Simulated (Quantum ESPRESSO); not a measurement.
# Cu K-edge XANES of ZnCu (Pm-3m), part 2 of 4

Aim: the near-edge shape at the Cu K edge of ZnCu (Pm-3m), and what the core hole does to it.

Quantum ESPRESSO 7.5; X-ray absorption near-edge structure, plane-wave PAW PBE, one-electron final states by a Lanczos continued fraction.

So far. Step 2 (Ground state of the crystal): The mesh shows no gap, so the system is treated as a metal and the core electron is put at the Fermi level (neutral cell). Step 3 (Spectrum without a core hole, Cu atom 2): Main maxima below 30 eV (height): 15.5 eV (1.63) and 25.2 eV (1.23). A K edge sees empty p states on the absorber.

## Step 5: The atom with a core hole

Level of this step: all-electron atom with a core hole and its PAW potential, PBE, scalar-relativistic (Quantum ESPRESSO).

The final state has one core electron fewer, so a PAW data set is made for an atom with that hole.

Cu.pbe-dn-kjpaw-1sch.ld1.in reads:

```
&input
   title='Cu', zed=29., rel=1, iswitch=3, dft='PBE',
   config='1s1 2s2 2p6 3s2 3p6 4s2 4p0 3d10'
/
&inputp
   file_pseudopw='Cu.pbe-dn-kjpaw-1sch.UPF', author='',
   lpaw=.true.,
   pseudotype=3,
   lloc=-1,
   rcloc=1.9,
   which_augfun='PSQ',
   rmatch_augfun_nc=.true.,
   nlcc=.true.,
   new_core_ps=.true.,
   rcore=1.0,
   tm=.true.,
   zval=12,
   lgipaw_reconstruction=.true., use_paw_as_gipaw=.true.
/
6
4S  1  0  2.00  0.00  1.17  2.10  0.0
4S  1  0  0.00  6.10  1.17  2.10  0.0
4P  2  1  0.00  0.00  1.17  2.10  0.0
4P  2  1  0.00  6.30  1.17  2.10  0.0
3D  3  2  10.00  0.00  1.17  1.80  0.0
3D  3  2  0.00  -0.20  1.17  1.80  0.0
```

Run with:

```
> ld1.x < Cu.pbe-dn-kjpaw-1sch.ld1.in > Cu.pbe-dn-kjpaw-1sch.ld1.out
```

What it wrote:

```text
     [... banner and references ...]
PAW data will be used for GIPAW calculation
     --------------------------- All-electron run ----------------------------

     Cu
     scalar relativistic calculation

     atomic number is 29.00
     dft =PBE   lsd =0 sic =0 latt =0  beta=0.20 tr2=1.0E-14
     Exchange-correlation= PBE
                           (   1   4   3   4   0   0   0)
     mesh =1199 r(mesh) = 100.25372 a.u. xmin = -7.00 dx = 0.01250
     1 Ry =  13.60569312 eV, c = 137.03599908

     n l     nl                  e(Ry)          e(Ha)          e(eV)
     1 0     1S 1( 1.00)      -675.1085      -337.5543     -9185.3196
     2 0     2S 1( 2.00)       -83.2335       -41.6168     -1132.4499
     2 1     2P 1( 6.00)       -73.6058       -36.8029     -1001.4582
[...]
3 2     3D 1(10.00)        -0.7684        -0.3842       -10.4546

     final scf error:  5.5E-15 reached in  27 iterations

     Etot =   -2647.349550 Ry,   -1323.674775 Ha,  -36019.025565 eV

     Ekin =    2680.087223 Ry,    1340.043612 Ha,   36464.444304 eV
     Encl =   -6545.180104 Ry,   -3272.590052 Ha,  -89051.711925 eV
     Eh   =    1336.334695 Ry,     668.167348 Ha,   18181.759773 eV
     Exc  =    -118.591365 Ry,     -59.295682 Ha,   -1613.517718 eV

     normalization and overlap integrals

     s(1S/1S) =  1.000000  <r> =   0.0516  <r2> =    0.0036  r(max) =   0.0341
     s(1S/2S) = -0.004174
     s(1S/3S) = -0.001549
     s(1S/4S) = -0.000361
     s(2S/2S) =  1.000000  <r> =   0.2293  <r2> =    0.0620  r(max) =   0.1911
[...]
s(2P/2P) =  1.000000  <r> =   0.1989  <r2> =    0.0485  r(max) =   0.1526
     s(2P/3P) = -0.000740
     s(2P/4P) = -0.000101
     s(3S/3S) =  1.000000  <r> =   0.6899  <r2> =    0.5503  r(max) =   0.5961
[...]
Encl =   -6545.180104 Ry,   -3272.590052 Ha,  -89051.711925 eV
     Eh   =    1336.334695 Ry,     668.167348 Ha,   18181.759773 eV
     Exc  =    -118.591365 Ry,     -59.295682 Ha,   -1613.517718 eV

     normalization and overlap integrals

[...]
s(2S/4S) = -0.000209
     s(2P/2P) =  1.000000  <r> =   0.1989  <r2> =    0.0485  r(max) =   0.1526
     s(2P/3P) = -0.000740
     s(2P/4P) = -0.000101
     s(3S/3S) =  1.000000  <r> =   0.6899  <r2> =    0.5503  r(max) =   0.5961
     s(3S/4S) = -0.000122
     s(3P/3P) =  1.000000  <r> =   0.7150  <r2> =    0.6044  r(max) =   0.5961
     s(3P/4P) = -0.000063
     s(4S/4S) =  1.000000  <r> =   2.6944  <r2> =    8.5397  r(max) =   2.1334
     s(4P/4P) =  1.000000  <r> =   4.3150  <r2> =   22.9470  r(max) =   3.0655
     s(3D/3D) =  1.000000  <r> =   0.9065  <r2> =    1.1180  r(max) =   0.5671

     ------------------------ End of All-electron run ------------------------

     ---------------------- Testing the pseudopotential ----------------------

     Cu
     scalar relativistic calculation

     atomic number is 29.00   valence charge is 12.00
     dft = SLA  PW   PBX  PBC   lsd =0 sic =0 latt =0  beta=0.20 tr2=1.0E-14
     mesh =1199 r(mesh) = 100.25372 xmin = -7.00 dx = 0.01250

     n l     nl             e AE (Ry)        e PS (Ry)    De AE-PS (Ry)
     1 0     4S   1( 2.00)       -0.43010       -0.43010        0.00000
     2 1     4P   1( 0.00)       -0.08573       -0.08573        0.00000
     3 2     3D   1(10.00)       -0.76840       -0.76840        0.00001

     eps = 4.8E-15  iter =  4

     Etot =   -2647.349550 Ry,   -1323.674775 Ha,  -36019.025565 eV
     Etotps =  -219.696561 Ry,    -109.848280 Ha,   -2989.123989 eV

     Ekin =     227.976612 Ry,     113.988306 Ha,    3101.779824 eV
     Encl =    -452.291976 Ry,    -226.145988 Ha,   -6153.745827 eV
     Ehrt =     123.210159 Ry,      61.605080 Ha,    1676.359616 eV
     Ecxc =    -118.591356 Ry,     -59.295678 Ha,   -1613.517601 eV
     (Ecc =     -20.665432 Ry,     -10.332716 Ha,    -281.167520 eV)

     ---------------------- End of pseudopotential test ----------------------
```

The job ended after 0.89 s (1 MPI rank of Intel Xeon Platinum 8488C (Sapphire Rapids), shared host; peak memory 0.13 GiB).

Removing the core electron and adding it to the valence shell costs the free atom 9011.2 eV.

## Step 6: Supercell with XCH, Cu atom 2

The holes are 5.9 Å apart. The excited electron is kept in the cell, where it fills the lowest empty states and screens the hole.

scf.in reads:

```
&control
   calculation='scf', prefix='x', pseudo_dir='../pp', outdir='tmp', tprnfor=.true.
/
&system
   ibrav=0, nat=16, ntyp=3, nbnd=115
   ecutwfc=60, ecutrho=340
   occupations='smearing', smearing='mv', degauss=0.015
/
&electrons
   conv_thr=1.6e-07, electron_maxstep=120
   mixing_beta=0.5
/
ATOMIC_SPECIES
Zn 1.0 Zn.pbe-dn-kjpaw.UPF
Cu0 1.0 Cu.pbe-dn-kjpaw-1sch.UPF
Cu 1.0 Cu.pbe-dn-kjpaw.UPF
CELL_PARAMETERS angstrom
  5.89000000 0.00000000 0.00000000
  0.00000000 5.89000000 0.00000000
  0.00000000 0.00000000 5.89000000
ATOMIC_POSITIONS crystal
Zn   0.25000000 0.25000000 0.25000000
Zn   0.25000000 0.25000000 0.75000000
Zn   0.25000000 0.75000000 0.25000000
Zn   0.75000000 0.25000000 0.25000000
Zn   0.25000000 0.75000000 0.75000000
Zn   0.75000000 0.25000000 0.75000000
Zn   0.75000000 0.75000000 0.25000000
Zn   0.75000000 0.75000000 0.75000000
Cu0  0.00000000 0.00000000 0.00000000
Cu   0.00000000 0.00000000 0.50000000
Cu   0.00000000 0.50000000 0.00000000
Cu   0.50000000 0.00000000 0.00000000
Cu   0.00000000 0.50000000 0.50000000
Cu   0.50000000 0.00000000 0.50000000
Cu   0.50000000 0.50000000 0.00000000
Cu   0.50000000 0.50000000 0.50000000
K_POINTS automatic
5 5 5 0 0 0
```

Run with:

```
> OMP_NUM_THREADS=1 mpirun --oversubscribe --bind-to none -np 4 pw.x -nk 4 -in scf.in > scf.out
```

What it wrote:

```text
     [... banner and references ...]
[banner, memory and clock lines left out]
using ibrav=0 with symmetry is DISCOURAGED, use correct ibrav instead

     G-vector sticks info

     bravais-lattice index     =            0
     lattice parameter (alat)  =      11.1305  a.u.
     unit-cell volume          =    1378.9308 (a.u.)^3
     number of atoms/cell      =           16
     number of atomic types    =            3
     number of electrons       =       185.00
     number of Kohn-Sham states=          115
     kinetic-energy cutoff     =      60.0000  Ry
     charge density cutoff     =     340.0000  Ry
     scf convergence threshold =      1.6E-07
     mixing beta               =       0.5000
     number of iterations used =            8  plain     mixing
     Exchange-correlation= SLA  PW   PBX  PBC
                           (   1   4   3   4   0   0   0)

     celldm(1)=  11.130487  celldm(2)=   0.000000  celldm(3)=   0.000000
     celldm(4)=   0.000000  celldm(5)=   0.000000  celldm(6)=   0.000000

     crystal axes: (cart. coord. in units of alat)
               a(1) = (   1.000000   0.000000   0.000000 )
               a(2) = (   0.000000   1.000000   0.000000 )
               a(3) = (   0.000000   0.000000   1.000000 )

     reciprocal axes: (cart. coord. in units 2 pi/alat)
               b(1) = (  1.000000  0.000000  0.000000 )
               b(2) = (  0.000000  1.000000  0.000000 )
               b(3) = (  0.000000  0.000000  1.000000 )

     PseudoPot. #1 for Zn:     Pseudo is Projector augmented-wave + core cor, Zval = 12.0

     PseudoPot. #2 for Cu:     Pseudo is Projector augmented-wave + core cor, Zval = 12.0

[...]
iteration # 12     ecut=    60.00 Ry     beta= 0.50
     Davidson diagonalization with overlap
     ethr =  1.54E-10,  avg # of iterations =  6.0

     End of self-consistent calculation

          k = 0.0000 0.0000 0.0000 ( 10827 PWs)   bands (ev):

     2.2319   4.3899   4.3899   4.4268   4.4268   4.4268   4.6344   4.8438
     4.8438   4.8544   4.8544   4.8544   5.0457   5.0457   5.0457   5.1629
     5.1629   5.1629   5.1661   5.1661   5.1661   5.2347   5.2347   5.3832
[...]
14.3189  14.7583  14.7583  16.5447  16.8900  16.8900  16.8900  17.0962
    17.0962  17.0962  18.6012  18.8143  18.8143  18.8143  23.7729  23.7729
    24.1863  24.1863  24.1863

     [... bands of 9 further k-points ...]

     the Fermi energy is    12.8607 ev

!    total energy              =   -3661.32419395 Ry
     total all-electron energy =    -54554.311710 Ry
     estimated scf accuracy    <       0.00000007 Ry
     smearing contrib. (-TS)   =      -0.00120087 Ry
     internal energy E=F+TS    =   -3661.32299309 Ry

     The total energy is F=E-TS. E is the sum of the following terms:
     one-electron contribution =    -665.09967510 Ry
     hartree contribution      =     605.09599026 Ry
     xc contribution           =    -737.92885153 Ry
     ewald contribution        =   -1400.09061058 Ry
     one-center paw contrib.   =   -1463.29984613 Ry

     convergence has been achieved in  12 iterations

     Forces acting on atoms (cartesian axes, Ry/au):

     atom    1 type  1   force =     0.00721420    0.00721420    0.00721420
     atom    2 type  1   force =     0.00721420    0.00721420   -0.00721420
     atom    3 type  1   force =     0.00721420   -0.00721420    0.00721420
[...]
atom   15 type  3   force =     0.00000000    0.00000000    0.00000000
     atom   16 type  3   force =     0.00000000    0.00000000    0.00000000

     Total force =     0.035342     Total SCF correction =     0.000128

     XML data file, charge density, pseudopotentials, collected wavefunctions
```

The job ended after 2 min (4 MPI ranks; peak memory 0.41 GiB; 8 min of CPU time).

Energy with the hole: -742249.224 eV, cores included.

## Step 7: Spectrum with XCH, Cu atom 2

The Lanczos recursion gives the spectrum without computing empty bands; each polarisation needs a run of its own on the full k mesh. xe0 is set between filled and empty states, and states below it are cut, here at the Fermi level, which holds the excited electron. The file of filecore holds the core orbital, taken from the hole-free data set.

xspectra.in reads:

```
&input_xspectra
   calculation='xanes_dipole', edge='K'
   prefix='x', outdir='tmp', xiabs=2, xe0=12.8607
   xonly_plot=.false., x_save_file='xanes.sav'
   xniter=3000, xcheck_conv=20, xerror=0.005
   xcoordcrys=.false., xepsilon(1)=1, xepsilon(2)=0, xepsilon(3)=0
/
&plot
   xnepoint=413, xemin=-10, xemax=45, terminator=.true., cut_occ_states=.true.
   xgamma=0.4
/
&pseudos
   filecore='../Cu.wfc'
/
&cut_occ
   cut_desmooth=0.1, cut_stepl=0.05, cut_stepu=0.05, cut_ierror=1e-5
/
4 4 4 0 0 0
```

Run with:

```
> OMP_NUM_THREADS=1 mpirun --oversubscribe --bind-to none -np 4 xspectra.x -nk 4 -in xspectra.in > xspectra.out
```

What it wrote:

```text
     [... banner and references ...]
Reading input_file

     calculation: xanes_dipole

     xepsilon  [cartesian coordinates]:   1.000000   0.000000   0.000000

     xonly_plot: FALSE
        => complete calculation: Lanczos + spectrum plot

     filecore (core-wavefunction file): ../Cu.wfc

     main plot parameters:
        cut_occ_states: TRUE
        gamma_mode:  constant
        -> using xgamma [eV]:  0.40
        xemin [eV]: -10.00
        xemax [eV]:  45.00
        xnepoint:  413
        xe0 [eV]:  12.860700 (energy zero read in input file)

     WARNING: variable ef_r is obsolete

                      Reading SCF save directory: x.save

     tmp/x.save/

     Exchange-correlation= PBE
                           (   1   4   3   4   0   0   0)

     G-vector sticks info

                           Getting the Fermi energy

     From SCF save directory:
        ehomo [eV]:   13.0288 (highest occupied level)
        elumo [eV]:   13.2293 (lowest occupied level)
        ef    [eV]:   13.0288

     -> ef (in eV) will be written in x_save_file

                           Energy zero of the spectrum

     -> ef will NOT be used as energy zero of the spectrum
       (because xe0 read in input file)

     G-vector sticks info

     bravais-lattice index     =            0
     lattice parameter (alat)  =      11.1305  a.u.
     unit-cell volume          =    1378.9308 (a.u.)^3
     number of atoms/cell      =           16
     number of atomic types    =            3
     number of electrons       =       185.00
     number of Kohn-Sham states=          115
     kinetic-energy cutoff     =      60.0000  Ry
     charge density cutoff     =     340.0000  Ry
     Exchange-correlation= PBE
                           (   1   4   3   4   0   0   0)

     celldm(1)=  11.130487  celldm(2)=   0.000000  celldm(3)=   0.000000
     celldm(4)=   0.000000  celldm(5)=   0.000000  celldm(6)=   0.000000

     crystal axes: (cart. coord. in units of alat)
               a(1) = (   1.000000   0.000000   0.000000 )
               a(2) = (   0.000000   1.000000   0.000000 )
               a(3) = (   0.000000   0.000000   1.000000 )

     reciprocal axes: (cart. coord. in units 2 pi/alat)
               b(1) = (  1.000000  0.000000  0.000000 )
               b(2) = (  0.000000  1.000000  0.000000 )
               b(3) = (  0.000000  0.000000  1.000000 )

     PseudoPot. #1 for Zn:     Pseudo is Projector augmented-wave + core cor, Zval = 12.0

     PseudoPot. #2 for Cu:     Pseudo is Projector augmented-wave + core cor, Zval = 12.0

     PseudoPot. #3 for Cu:     Pseudo is Projector augmented-wave + core cor, Zval = 11.0

     atomic species   valence    mass     pseudopotential
     Zn               12.00     1.00000     Zn( 1.00)
     Cu0              12.00     1.00000     Cu( 1.00)
     Cu               11.00     1.00000     Cu( 1.00)

     48 Sym. Ops., with inversion, found

   Cartesian axes

     site n.     atom                  positions (alat units)
         1        Zn     tau(   1) = (   0.2500000   0.2500000   0.2500000  )
         2        Zn     tau(   2) = (   0.2500000   0.2500000   0.7500000  )
         3        Zn     tau(   3) = (   0.2500000   0.7500000   0.2500000  )
         4        Zn     tau(   4) = (   0.7500000   0.2500000   0.2500000  )
         5        Zn     tau(   5) = (   0.2500000   0.7500000   0.7500000  )
         6        Zn     tau(   6) = (   0.7500000   0.2500000   0.7500000  )
         7        Zn     tau(   7) = (   0.7500000   0.7500000   0.2500000  )
         8        Zn     tau(   8) = (   0.7500000   0.7500000   0.7500000  )
         9        Cu0    tau(   9) = (   0.0000000   0.0000000   0.0000000  )
        10        Cu     tau(  10) = (   0.0000000   0.0000000   0.5000000  )
        11        Cu     tau(  11) = (   0.0000000   0.5000000   0.0000000  )
        12        Cu     tau(  12) = (   0.5000000   0.0000000   0.0000000  )
        13        Cu     tau(  13) = (   0.0000000   0.5000000   0.5000000  )
[...]
k(    4) = (   0.0000000   0.0000000   0.7500000), wk =   0.0312500
        k(    5) = (   0.0000000   0.2500000   0.0000000), wk =   0.0312500
[...]
k(   62) = (   0.7500000   0.7500000   0.2500000), wk =   0.0312500
        k(   63) = (   0.7500000   0.7500000   0.5000000), wk =   0.0312500
        k(   64) = (   0.7500000   0.7500000   0.7500000), wk =   0.0312500

     Dense  grid:   145837 G-vectors     FFT dimensions: (  72,  72,  72)

     Smooth grid:    86551 G-vectors     FFT dimensions: (  60,  60,  60)

     The potential is recalculated from file :
     tmp/x.save/charge-density

     Starting wfcs are  144 atomic wfcs
     Checking if some PAW data can be deallocated...

               Reading core wavefunction file for the absorbing atom

     ../Cu.wfc successfully read

                              Attributing the PAW radii
                     for the absorbing atom [units: Bohr radius]

        PAW proj 1: r_paw(l= 0)= 3.15  (1.5*r_cut)
        PAW proj 2: r_paw(l= 0)= 3.15  (1.5*r_cut)
        PAW proj 3: r_paw(l= 1)= 3.15  (1.5*r_cut)
        PAW proj 4: r_paw(l= 1)= 3.15  (1.5*r_cut)
        PAW proj 5: r_paw(l= 2)= 2.70  (1.5*r_cut)
        PAW proj 6: r_paw(l= 2)= 2.70  (1.5*r_cut)

        NB: The calculation will not necessary use all these r_paw values.
            - For a edge in the electric-dipole approximation,
              only the r_paw(l=1) values are used.
            - For a K edge in the electric-quadrupole approximation,
              only the r_paw(l=2) values are used.

            - For a L2 or L3 edge in the electric-quadrupole approximation,

              all projectors (s, p and d) are used.

                          Starting XANES calculation
                     in the electric dipole approximation

     Method of calculation based on the Lanczos recursion algorithm
        - STEP 1: Construction of a kpoint-dependent Lanczos basis,
          in which the Hamiltonian is tridiagonal (each 'iter'
          corresponds to the calculation of one more Lanczos vector)
        - STEP 2: Calculation of the cross-section as a continued fraction
          averaged over the k-points.

     ... Begin STEP 1 ...

        Radial transition matrix element(s) used in the calculation of the
        initial vector of the Lanczos basis (|tilde{phi}_abs> normalized)
        | For PAW proj. (l=1) #1: radial matrix element =   0.003678366
        | For PAW proj. (l=1) #2: radial matrix element =   0.006998227

NB: the    16 k-point are not all listed below because npool=  4
        |-------------------------------------------------------------
        ! k-point #     1:  ( 0.0000,  0.0000,  0.0000),  0.0312,   1
        |-------------------------------------------------------------
 okvan= T
        |   Norm of the initial Lanczos vector: 0.51639672E-02
        |   Estimated error at iter     20:   1.01257708
        |   Estimated error at iter     40:   0.42560485
        |   Estimated error at iter     60:   0.28972883
        |   Estimated error at iter     80:   0.48666742
        |   Estimated error at iter    100:   0.30503365
[...]
!   => CONVERGED at iter    140 with error=  0.00121895
        |-------------------------------------------------------------
        ! k-point #     2:  ( 0.0000,  0.0000,  0.2500),  0.0312,   1
        |-------------------------------------------------------------
 okvan= T
        |   Norm of the initial Lanczos vector: 0.51639717E-02
[...]
!   => CONVERGED at iter    360 with error=  0.00480116
        |-------------------------------------------------------------
     [... 13 further k-points ...]
        ! k-point #    16:  ( 0.0000,  0.7500,  0.7500),  0.0312,   1
        |-------------------------------------------------------------
 okvan= T
        |   Norm of the initial Lanczos vector: 0.51639696E-02
[...]
|   Estimated error at iter    300:   0.01869523
        |   Estimated error at iter    320:   0.00613473
        |   Estimated error at iter    340:   0.01175396
        !   => CONVERGED at iter    360 with error=  0.00307460

     Results of STEP 1 successfully written in x_save_file
     x_save_file name:
     ->  xanes.sav
     x_save_file version:  2

     ... End STEP 1 ...

     ... Begin STEP 2 ...

     The spectrum is calculated using the following parameters:
        xe0 [eV]:   12.8607
        the occupied states are elimintate from the spectrum
        xemin [eV]: -10.00
        xemax [eV]:  45.00
        xnepoint:  413
        constant broadening parameter [eV]:    0.400
        Core level energy [eV]:  -8979.
         (from electron binding energy of neutral atoms in X-ray data booklet)

     Cross-section successfully written in xanes.dat

     ... End STEP 2 ...

                                END JOB XSpectra
```

Elapsed: 3.1 min, on 4 MPI ranks; peak memory 0.22 GiB.

The Cu K spectrum, Cu atom 2, excited-electron core hole (neutral cell) (energy from the energy zero of the input (xe0, at the border of filled and empty states); intensity scaled to a mean of 1 over the first 20 eV; folded afterwards to Lorentzian half width 0.78 eV up to 4 eV, rising linearly to 1.75 eV at 25 eV; the points at xe0, where the cut of filled states can leave a spike, are interpolated):

```
E (eV)  intensity
 -2.00       0.09
 -1.25       0.12
 -0.50       0.18
  0.25       0.30
  1.00       0.41
  1.75       0.45
  2.50       0.51
  3.25       0.62
  4.00       0.77
  4.75       0.83
  5.50       0.90
  6.25       0.95
  7.00       0.98
  7.75       1.03
  8.50       1.04
  9.25       1.06
 10.00       1.05
 10.75       1.08
 11.50       1.19
 12.25       1.24
 13.00       1.28
 13.75       1.40
 14.50       1.53
 15.25       1.49
 16.00       1.35
 16.75       1.24
 17.50       1.16
 18.25       1.08
 19.00       1.01
 19.75       0.96
 20.50       0.93
 21.25       0.93
 22.00       0.95
 22.75       1.00
 23.50       1.07
 24.25       1.13
 25.00       1.13
 25.75       1.12
 26.50       1.09
 27.25       1.08
 28.00       1.10
 28.75       1.15
 29.50       1.22
 30.25       1.26
 31.00       1.28
 31.75       1.28
```

Main maxima below 30 eV (height): 14.7 eV (1.54) and 24.8 eV (1.14). 

The total-energy difference is 9014.67 eV. One term is added: -29.93 eV, since the hole is spin-paired here and a spin-polarised one costs that much less in the free atom (computed apart). The photon energy is then 8984.74 eV. The tabulated edge of the element is 8979 eV. The functional leaves an error of a few eV in such absolute values.

[end of part 2 of 4]

[Banner, clock and machine lines of the logs are left out without a mark of their own.]

[Logs are printed without paths, hosts, clocks, repeated set-up lines and the standing remarks that a program may print on its own settings, such as how far it seeks lower states.]

[Hosts, paths, dates, database ids (printed as entryN), source tags and the programs' standing remarks are cut or masked in the printed files.]

[Lists of maxima count a maximum above −3 eV only where it reaches 4 % of the highest in the window and stands out from its surroundings by 2 % of it (1.5 % where it reaches 55 %); shoulders and weaker maxima are passed over, and of the rest the first, up to two pre-edge ones and the few strongest are named.]
